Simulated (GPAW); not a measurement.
# Magnetic state of Fe2 Ru2 Fe2 0001 from several starts

Wanted: the moments of Fe2 Ru2 Fe2 0001 and the energy of each order that was tried.

Program: GPAW 26.7.0. Level of theory: PBE; plane waves with GPAW's PAW setups, scalar-relativistic. Results are calculated unless marked as measured.

## Step 1: The starting structure

The cell holds 6 atoms: 4 Fe and 2 Ru. Its edges and angles: a = 2.706 Å, b = 2.706 Å, c = 21.872 Å, α = 90.0°, β = 90.0°, γ = 120.0°. ideal sites on the substrate's mesh, layer spacings from atomic volumes, unrelaxed, 12 A of vacuum. Vacuum lies along c.

## Step 2: Start 1: ferro ++++

The parallel start comes first: it fits the smallest cell, keeps the most symmetry and shows whether parallel moments form.

The input, order1.py:

```python
import json
import numpy as np
from ase import Atoms
from ase.parallel import paropen, parprint
from gpaw import GPAW

atoms = Atoms(['Fe', 'Fe', 'Ru', 'Ru', 'Fe', 'Fe'],
    cell=[[2.706, 0.0, 0.0],
         [-1.353, 2.343465, 0.0],
         [0.0, 0.0, 21.871613]],
    scaled_positions=[[0.0, 0.0, 0.274328],
         [0.333333, 0.666667, 0.359406],
         [0.0, 0.0, 0.450972],
         [0.333333, 0.666667, 0.549028],
         [0.0, 0.0, 0.640594],
         [0.333333, 0.666667, 0.725672]],
    pbc=True,
    magmoms=[2.6, 2.6, 0.0, 0.0, 2.6, 2.6])
atoms.calc = GPAW(mode={'name': 'pw', 'ecut': 450},
    xc='PBE',
    kpts={'size': (20, 20, 1), 'gamma': True},
    occupations={'name': 'fermi-dirac', 'width': 0.05},
    convergence={'density': 1e-05, 'energy': 1e-05},
    maxiter=200,
    mixer={'name': 'pulay', 'beta': 0.03, 'nmaxold': 8, 'weight': 100},
    symmetry={'tolerance': 1e-4},
    txt='order1.txt')
e = atoms.get_potential_energy(force_consistent=True)
res = {'free_energy': e, 'energy_sigma0': atoms.get_potential_energy(), 'fermi_energy': atoms.calc.get_fermi_level()}
res['moments'] = atoms.get_magnetic_moments().tolist()
res['total'] = atoms.get_magnetic_moment()
parprint('site moments (muB):', np.round(res['moments'], 3))
parprint(f"total moment: {res['total']:.3f} muB")
parprint(f'free energy: {e:.6f} eV')
atoms.calc.write('order1.gpw')
with paropen('results.json', 'w') as f:
    json.dump(res, f)
```

Run with:

```bash
$ OMP_NUM_THREADS=1 mpirun -n 4 gpaw python order1.py > order1.log
```

Numbers of over 12 decimals in the logs are rounded to 6 here.

The log of the run:

```text
site moments (muB): [ 2.743  2.241 -0.177 -0.177  2.241  2.743]
total moment: 9.834 muB
free energy: -52.109183 eV

--- order1.txt ---
Input parameters:
  mode=PW(ecut=450),
  convergence={'density': 1e-05, 'energy': 1e-05},
  kpts=MonkhorstPack(size=(20, 20, 1), gamma=True),
  maxiter=200,
  mixer=Pulay(name='pulay', nmaxold=8, beta=0.03, weight=100, sigma=0.015, g_ss=None),
  occupations=Occupations(name='fermi-dirac', width=0.05),
  symmetry=Symmetry(tolerance=0.0001),
  xc=XC(name='PBE')

Diagonalizing LCAO Hamiltonian
Converting LCAO to pw mode

        Fe

       Fe
        Ru

       Ru
        Fe

       Fe

Atoms  # Å, Bohr magnetons
|   | symbol |         x |        y |         z |    initial magnetic moments |
|---|--------|-----------|----------|-----------|-----------------------------|
| 0 |     Fe |  0.000000 | 0.000000 |  5.999996 | ( 0.0000,  0.0000,  2.6000) |
| 1 |     Fe | -0.000001 | 1.562311 |  7.860789 | ( 0.0000,  0.0000,  2.6000) |
| 2 |     Ru |  0.000000 | 0.000000 |  9.863485 | ( 0.0000,  0.0000,  0.0000) |
| 3 |     Ru | -0.000001 | 1.562311 | 12.008128 | ( 0.0000,  0.0000,  0.0000) |
| 4 |     Fe |  0.000000 | 0.000000 | 14.010824 | ( 0.0000,  0.0000,  2.6000) |
| 5 |     Fe | -0.000001 | 1.562311 | 15.871617 | ( 0.0000,  0.0000,  2.6000) |

Unit cell  # Å
| periodic |         x |        y |         z |   lengths |     angles |
|----------|-----------|----------|-----------|-----------|------------|
|      yes |  2.706000 | 0.000000 |  0.000000 |  2.706000 |  90.000000 |
|      yes | -1.353000 | 2.343465 |  0.000000 |  2.706000 |  90.000000 |
|      yes |  0.000000 | 0.000000 | 21.871613 | 21.871613 | 119.999997 |

Number of symmetries: 6

BZ-sampling:
  Number of BZ points: 400
  Number of IBZ points: 44

  Monkhorst-Pack size: [20, 20, 1]
  Monkhorst-Pack shift: [0.025, 0.025, 0.0]

K-points  # in reciprocal-cell coordinates
|     |                                coordinates |     weight |
|-----|--------------------------------------------|------------|
|   0 | ( -0.00000000,  -0.00000000,   0.00000000) | 0.00250000 |
|   1 | (  0.05000000,  -0.00000000,   0.00000000) | 0.01500000 |
|   2 | (  0.10000000,  -0.05000000,   0.00000000) | 0.01500000 |
|   3 | (  0.10000000,  -0.00000000,   0.00000000) | 0.01500000 |
|   4 | (  0.15000000,  -0.05000000,   0.00000000) | 0.03000000 |
|   5 | (  0.15000000,  -0.00000000,   0.00000000) | 0.01500000 |
|   6 | (  0.20000000,  -0.10000000,   0.00000000) | 0.01500000 |
|   7 | (  0.20000000,  -0.05000000,   0.00000000) | 0.03000000 |
|   8 | (  0.20000000,  -0.00000000,   0.00000000) | 0.01500000 |
|   9 | (  0.25000000,  -0.10000000,   0.00000000) | 0.03000000 |
| ... |                                            |            |
|  43 | (  0.50000000,   0.50000000,   0.00000000) | 0.00750000 |

Plane wave coefficients: 3039
Cutoff: 450.000000 eV

Spin-components: 2 (collinear spins)
Bands:           49
Projectors:      36
Spin-degeneracy: 1
Datatype:        complex128

Parallelization:
  kpt:    4
  domain: 1
  band:   1

Density:
  Valence electrons: 64.0
  Components: 2
  Grid points: [ 14  14 108]
  Charge: 0.0  # |e|

Potential:
  Grid points: [ 14  14 108]

species:
  Fe:
    name:    Iron
    Z:       26.0
    valence: 8
    core:    18
    charge:  0.0  # [|e|]
    compensation charges:
      type: gauss
      rc: 0.33  # [Å]
      lmax: 2
    cutoffs:
      filter: 2.06  # [Å]
      core: 2.67  # [Å]
    projectors
    | kind |    occ | energy [eV] | rcut [Å] |
    |------|--------|-------------|----------|
    |   4s |  2.000 |      -5.291 |    1.164 |
    |   4p |  0.000 |      -1.326 |    1.058 |
    |   3d |  6.000 |      -7.505 |    1.058 |
    |    s |        |      21.920 |    1.164 |
    |    p |        |      25.885 |    1.058 |
    |    d |        |      19.706 |    1.058 |

    Using partial waves for Fe as LCAO basis

  Ru:
    name:    Ruthenium
    Z:       44.0
    valence: 16
    core:    28
    charge:  0.0  # [|e|]
    compensation charges:
      type: gauss
      rc: 0.39  # [Å]
      lmax: 2
    cutoffs:
      filter: 2.16  # [Å]
      core: 1.30  # [Å]
    projectors
    | kind |    occ | energy [eV] | rcut [Å] |
    |------|--------|-------------|----------|
    |   4s |  2.000 |     -76.316 |    1.281 |
    |   5s |  1.000 |      -4.236 |    1.281 |
    |   4p |  6.000 |     -46.423 |    1.286 |
    |   5p |  0.000 |      -0.913 |    1.286 |
    |   4d |  7.000 |      -5.203 |    1.254 |
    |    d |        |      22.008 |    1.254 |

    Using partial waves for Ru as LCAO basis

Reference energy: -384968.068366  # eV

eigensolver:
  PPCG
  Converge bands: occupied
  niter=2

density mixing:
  Pulay-Mixer
  Linear mixing parameters: 0.03
  Old densities: 8
  Fourier metric: weight=100, sigma=0.015

occupation numbers:
  Fermi-Dirac:
    width: 0.0500  # eV

poisson solver:
  ecut: 3600.000000  # eV

xc functional:
  name: PBE with 2 nearest neighbor stencil

convergence criteria:
- Maximum integral of absolute [dens]ity change: 1e-05 electrons / valence electron
- Maximum [total energy] change in last 3 cyles: 1e-05 eV / valence electron
- Maximum integral of absolute [eigenst]ate change: 4e-08 eV^2 / valence electron
maximum number of iterations: 200

SCF iterations
|iter     |      energy | eigst |  dens |  magmom |
|---------|-------------|-------|-------|---------|
|iter:   1|       0s |  -60.292370 | +0.27 |       | +10.4168|
|iter:   2|       4s |  -58.802424 | -0.65 | -0.65 | +10.3074|
|iter:   3|       9s |  -53.854500 | -1.37 | -0.71 | +10.3099|
|iter:   4|      13s |  -53.313522 | -2.32 | -0.98 | +10.2745|
|iter:   5|      18s |  -53.049582 | -1.71 | -1.02 | +10.1723|
|iter:   6|      22s |  -52.106435 | -1.56 | -0.94 | +10.0562|
|iter:   7|      27s |  -52.125659 | -2.73 | -1.24 | +10.0576|
|iter:   8|      31s |  -52.124298 | -3.46 | -1.23 | +10.0572|
|iter:   9|      36s |  -52.063499 | -2.19 | -1.24 | +10.0060|
|iter:  10|      40s |  -52.035713 | -1.97 | -1.29 |  +9.9544|
[... 37 iterations left out ...]
|iter:  48|     202s |  -52.073884c| -8.02c| -4.30 |  +9.8344|
|iter:  49|     204s |  -52.073884c| -8.44c| -4.35 |  +9.8343|
|iter:  50|     206s |  -52.073883c| -8.71c| -4.39 |  +9.8343|
|iter:  51|     208s |  -52.073882c| -8.67c| -4.43 |  +9.8343|
|iter:  52|     210s |  -52.073879c| -8.15c| -4.48 |  +9.8342|
|iter:  53|     212s |  -52.073879c| -8.48c| -4.56 |  +9.8342|
|iter:  54|     214s |  -52.073879c| -8.80c| -4.59 |  +9.8342|
|iter:  55|     217s |  -52.073879c| -7.89c| -4.61 |  +9.8341|
|iter:  56|     219s |  -52.073878c| -8.10c| -4.88 |  +9.8340|
|iter:  57|     221s |  -52.073878c| -8.77c| -5.12c|  +9.8340|

Converged in 57 steps
Energy contributions relative to reference atoms: (reference = -384968.068366)

Energy contributions:
  Kinetic:          32.033724
  Coulomb:         -33.214645
  Zero:              0.170230
  External:          0.000000
  Xc:              -51.027883
  Entropy:          -0.070610
  Spinorbit:         0.000000
  ----------------------------
  Free energy:     -52.109183
  Extrapolated:    -52.073878

dipole moment: (-18.767761, -15.351364, -0.000432)  # |e|*Ang

Total magnetic moment: (0.000000, 0.000000, 9.834034)

Local magnetic moments
|        x |        y |         z |
|----------|----------|-----------|
| 0.000000 | 0.000000 |  2.743206 |  # Fe   0
| 0.000000 | 0.000000 |  2.241136 |  # Fe   1
| 0.000000 | 0.000000 | -0.176555 |  # Ru   2
| 0.000000 | 0.000000 | -0.176560 |  # Ru   3
| 0.000000 | 0.000000 |  2.241126 |  # Fe   4
| 0.000000 | 0.000000 |  2.743205 |  # Fe   5

Fermi level: 4.116
Eigenvalues  # (at kpt = [-0.000, -0.000, 0.000])
| band index |      eig [eV] | occ [0-1] |      eig [eV] | occ [0-1] |
|------------|---------------|-----------|---------------|-----------|
|          0 |       -68.838 |     1.000 |       -68.958 |     1.000 |
|        ... |               |           |               |           |
|         26 |         1.877 |     1.000 |         3.873 |     0.992 |
|         27 |         1.983 |     1.000 |         3.873 |     0.992 |
|         28 |         2.032 |     1.000 |         3.930 |     0.977 |
|         29 |         2.032 |     1.000 |         4.216 |     0.120 |
|         30 |         2.324 |     1.000 |         4.216 |     0.120 |
|         31 |         2.324 |     1.000 |         4.305 |     0.022 |
|         32 |         2.539 |     1.000 |         4.476 |     0.001 |
|         33 |         2.539 |     1.000 |         4.737 |     0.000 |
|         34 |         2.749 |     1.000 |         4.737 |     0.000 |
|         35 |         3.236 |     1.000 |         4.807 |     0.000 |
|         36 |         3.236 |     1.000 |         5.397 |     0.000 |
|         37 |         3.453 |     1.000 |         5.408 |     0.000 |
|         38 |         3.453 |     1.000 |         5.408 |     0.000 |
|         39 |         4.285 |     0.033 |         5.604 |     0.000 |
|         40 |         4.288 |     0.031 |         5.604 |     0.000 |
|         41 |         4.288 |     0.031 |         5.832 |     0.000 |
|        ... |               |           |               |           |
|         48 |        12.551 |     0.000 |        13.031 |     0.000 |

No gap
No difference between direct/indirect transitions
```

Run time: 3.8 min. Hardware: 4 MPI ranks of Arm Neoverse V2, shared host; peak memory 1 GiB.

Spin moment in the augmentation sphere by atom:

```csv
atom,spin moment in the augmentation sphere (μB)
Fe1,2.74
Fe2,2.24
Ru3,-0.18
Ru4,-0.18
Fe5,2.24
Fe6,2.74
```

This step gave:

| Quantity | Value |
| --- | --- |
| magnetization | 9.834 μB |
| final state | ferromagnetic |

After 57 cycles the largest moment stands at 2.74 μB.

## Step 3: Order 2, typed as antiferro ++--

Reversing part of the moments tests the sign of the couplings between them.

order2.py is the script of step 2 with these lines changed:

```diff
@@ -17,3 +17,3 @@
     pbc=True,
-    magmoms=[2.6, 2.6, 0.0, 0.0, 2.6, 2.6])
+    magmoms=[2.6, 2.6, 0.0, 0.0, -2.6, -2.6])
 atoms.calc = GPAW(mode={'name': 'pw', 'ecut': 450},
@@ -26,3 +26,3 @@
     symmetry={'tolerance': 1e-4},
-    txt='order1.txt')
+    txt='order2.txt')
 e = atoms.get_potential_energy(force_consistent=True)
@@ -34,3 +34,3 @@
 parprint(f'free energy: {e:.6f} eV')
-atoms.calc.write('order1.gpw')
+atoms.calc.write('order2.gpw')
 with paropen('results.json', 'w') as f:
```

Run with:

```bash
$ OMP_NUM_THREADS=1 mpirun -n 4 gpaw python order2.py > order2.log
```

The log of the run:

```text
site moments (muB): [ 2.765  2.233 -0.06   0.06  -2.233 -2.765]
total moment: 0.000 muB
free energy: -52.101123 eV

--- order2.txt ---
Input parameters:
  mode=PW(ecut=450),
  convergence={'density': 1e-05, 'energy': 1e-05},
  kpts=MonkhorstPack(size=(20, 20, 1), gamma=True),
  maxiter=200,
  mixer=Pulay(name='pulay', nmaxold=8, beta=0.03, weight=100, sigma=0.015, g_ss=None),
  occupations=Occupations(name='fermi-dirac', width=0.05),
  symmetry=Symmetry(tolerance=0.0001),
  xc=XC(name='PBE')

Diagonalizing LCAO Hamiltonian
Converting LCAO to pw mode

        Fe

       Fe
        Ru

       Ru
        Fe

       Fe

Atoms  # Å, Bohr magnetons
|   | symbol |         x |        y |         z |    initial magnetic moments |
|---|--------|-----------|----------|-----------|-----------------------------|
| 0 |     Fe |  0.000000 | 0.000000 |  5.999996 | ( 0.0000,  0.0000,  2.6000) |
| 1 |     Fe | -0.000001 | 1.562311 |  7.860789 | ( 0.0000,  0.0000,  2.6000) |
| 2 |     Ru |  0.000000 | 0.000000 |  9.863485 | ( 0.0000,  0.0000,  0.0000) |
| 3 |     Ru | -0.000001 | 1.562311 | 12.008128 | ( 0.0000,  0.0000,  0.0000) |
| 4 |     Fe |  0.000000 | 0.000000 | 14.010824 | ( 0.0000,  0.0000, -2.6000) |
| 5 |     Fe | -0.000001 | 1.562311 | 15.871617 | ( 0.0000,  0.0000, -2.6000) |

Unit cell  # Å
| periodic |         x |        y |         z |   lengths |     angles |
|----------|-----------|----------|-----------|-----------|------------|
|      yes |  2.706000 | 0.000000 |  0.000000 |  2.706000 |  90.000000 |
|      yes | -1.353000 | 2.343465 |  0.000000 |  2.706000 |  90.000000 |
|      yes |  0.000000 | 0.000000 | 21.871613 | 21.871613 | 119.999997 |

Number of symmetries: 6

BZ-sampling:
  Number of BZ points: 400
  Number of IBZ points: 44

  Monkhorst-Pack size: [20, 20, 1]
  Monkhorst-Pack shift: [0.025, 0.025, 0.0]

Plane wave coefficients: 3039
Cutoff: 450.000000 eV

Spin-components: 2 (collinear spins)
Bands:           43
Projectors:      36
Spin-degeneracy: 1
Datatype:        complex128

Parallelization:
  kpt:    4
  domain: 1
  band:   1

Density:
  Valence electrons: 64.0
  Components: 2
  Grid points: [ 14  14 108]
  Charge: 0.0  # |e|

Potential:
  Grid points: [ 14  14 108]

[... setups left out ...]
Reference energy: -384968.068366  # eV

eigensolver:
  PPCG
  Converge bands: occupied
  niter=2

density mixing:
  Pulay-Mixer
  Linear mixing parameters: 0.03
  Old densities: 8
  Fourier metric: weight=100, sigma=0.015

occupation numbers:
  Fermi-Dirac:
    width: 0.0500  # eV

poisson solver:
  ecut: 3600.000000  # eV

xc functional:
  name: PBE with 2 nearest neighbor stencil

convergence criteria:
- Maximum integral of absolute [dens]ity change: 1e-05 electrons / valence electron
- Maximum [total energy] change in last 3 cyles: 1e-05 eV / valence electron
- Maximum integral of absolute [eigenst]ate change: 4e-08 eV^2 / valence electron
maximum number of iterations: 200

SCF iterations
|iter     |      energy | eigst |  dens |  magmom |
|---------|-------------|-------|-------|---------|
|iter:   1|       0s |  -60.338111 | +0.30 |       |  -0.0000|
|iter:   2|       4s |  -58.520270 | -0.28 | -0.65 |  -0.0000|
|iter:   3|       8s |  -53.786550 | -0.96 | -0.71 |  -0.0000|
|iter:   4|      12s |  -53.257724 | -1.92 | -0.98 |  -0.0004|
|iter:   5|      16s |  -53.084335 | -1.49 | -1.03 |  +0.0079|
|iter:   6|      20s |  -52.023222 | -1.25 | -0.93 |  +0.0034|
|iter:   7|      24s |  -52.090397 | -2.62 | -1.25 |  +0.0034|
|iter:   8|      28s |  -52.066273 | -3.25 | -1.22 |  +0.0034|
|iter:   9|      32s |  -51.937304 | -1.55 | -1.23 |  +0.0009|
|iter:  10|      36s |  -51.916566 | -2.83 | -1.52 |  +0.0013|
[... 39 iterations left out ...]
|iter:  50|     176s |  -52.067197c| -7.74c| -4.52 |  +0.0000|
|iter:  51|     178s |  -52.067198c| -7.76c| -4.69 |  +0.0000|
|iter:  52|     180s |  -52.067199c| -8.14c| -4.77 |  +0.0000|
|iter:  53|     181s |  -52.067199c| -8.54c| -4.78 |  +0.0000|
|iter:  54|     183s |  -52.067199c| -8.76c| -4.82 |  +0.0000|
|iter:  55|     185s |  -52.067199c| -8.64c| -4.84 |  +0.0000|
|iter:  56|     187s |  -52.067198c| -8.96c| -4.92 |  +0.0000|
|iter:  57|     189s |  -52.067198c| -9.08c| -4.97 |  +0.0000|
|iter:  58|     191s |  -52.067198c| -9.47c| -5.00 |  +0.0000|
|iter:  59|     193s |  -52.067198c| -9.06c| -5.02c|  +0.0000|

Converged in 59 steps
Energy contributions relative to reference atoms: (reference = -384968.068366)

Energy contributions:
  Kinetic:          32.286813
  Coulomb:         -33.360519
  Zero:              0.164006
  External:          0.000000
  Xc:              -51.123572
  Entropy:          -0.067851
  Spinorbit:         0.000000
  ----------------------------
  Free energy:     -52.101123
  Extrapolated:    -52.067198

dipole moment: (-18.770482, -15.346887, -0.000436)  # |e|*Ang

Total magnetic moment: (0.000000, 0.000000, 0.000006)

Local magnetic moments
|        x |        y |         z |
|----------|----------|-----------|
| 0.000000 | 0.000000 |  2.765119 |  # Fe   0
| 0.000000 | 0.000000 |  2.233071 |  # Fe   1
| 0.000000 | 0.000000 | -0.060037 |  # Ru   2
| 0.000000 | 0.000000 |  0.060037 |  # Ru   3
| 0.000000 | 0.000000 | -2.233067 |  # Fe   4
| 0.000000 | 0.000000 | -2.765120 |  # Fe   5

Fermi level: 4.122
Eigenvalues  # (at kpt = [-0.000, -0.000, 0.000])
| band index |      eig [eV] | occ [0-1] |      eig [eV] | occ [0-1] |
|------------|---------------|-----------|---------------|-----------|
|          0 |       -68.872 |     1.000 |       -68.872 |     1.000 |
|        ... |               |           |               |           |
|         26 |         2.398 |     1.000 |         2.398 |     1.000 |
|         27 |         3.126 |     1.000 |         3.126 |     1.000 |
|         28 |         3.126 |     1.000 |         3.126 |     1.000 |
|         29 |         3.539 |     1.000 |         3.539 |     1.000 |
|         30 |         3.539 |     1.000 |         3.539 |     1.000 |
|         31 |         3.619 |     1.000 |         3.619 |     1.000 |
|         32 |         3.854 |     0.995 |         3.854 |     0.995 |
|         33 |         3.854 |     0.995 |         3.854 |     0.995 |
|         34 |         4.235 |     0.094 |         4.235 |     0.094 |
|         35 |         4.235 |     0.094 |         4.235 |     0.094 |
|         36 |         4.293 |     0.032 |         4.293 |     0.032 |
|         37 |         4.642 |     0.000 |         4.642 |     0.000 |
|         38 |         4.931 |     0.000 |         4.931 |     0.000 |
|         39 |         4.931 |     0.000 |         4.931 |     0.000 |
|         40 |         5.293 |     0.000 |         5.293 |     0.000 |
|         41 |         5.563 |     0.000 |         5.563 |     0.000 |
|         42 |         5.563 |     0.000 |         5.563 |     0.000 |

No gap
No difference between direct/indirect transitions
```

Run time: 3.3 min. Hardware: 4 MPI ranks; peak memory 1 GiB; 13 min of CPU time.

Spin moment in the augmentation sphere by atom:

```csv
atom,spin moment in the augmentation sphere (μB)
Fe1,2.77
Fe2,2.23
Ru3,-0.06
Ru4,0.06
Fe5,-2.23
Fe6,-2.77
```

Numbers from this step:

```yaml
magnetization: 0 μB
final_state: antiferromagnetic
```

It lies 2.01 meV a seeded atom over the first start, and its largest moment is 2.77 μB against 2.74 μB.

## Step 4: The states side by side

These are free energies at a smearing of 0.05 eV, so its entropy term is in the differences. They are divided by the number of seeded atoms, so that cells of unlike size compare.

Orders:

```csv
start,final state,typed order kept,energy over the lowest (meV a seeded atom),largest site moment (μB),net moment (μB a primitive cell),mesh matched,CPU time (s)
ferro ++++,ferromagnetic,yes,0,2.743,9.834,yes,922.2
antiferro ++--,antiferromagnetic,yes,2.015,2.765,0,yes,802.6
```

## Step 5: Results

```
lowest state found  : ferromagnetic (typed ferro ++++)
largest site moment : 2.74 μB
next state          : antiferromagnetic, 2.01 meV a seeded atom higher
```

**Reading.** The lowest state found is ferromagnetic, reached from the start ferro ++++, with moments up to 2.74 μB. The two lowest states lie so close that the mesh, the functional or spin–orbit coupling could swap them. This is the lowest of 2 finished starts, no proof of the ground state.

[Logs and program files are shortened in this print: banners, set-up blocks, solver, clock and traceback lines can be left out without a mark of their own.]

[Logs are printed without paths, hosts, clocks, repeated set-up lines and the standing remarks that a program may print on its own settings, such as how far it seeks lower states.]

[Hosts, paths, dates, database ids (printed as entryN), source tags and the programs' standing remarks are cut or masked in the printed files.]

[Where a cell is said to come from a database of computed structures, the database is the Materials Project.]
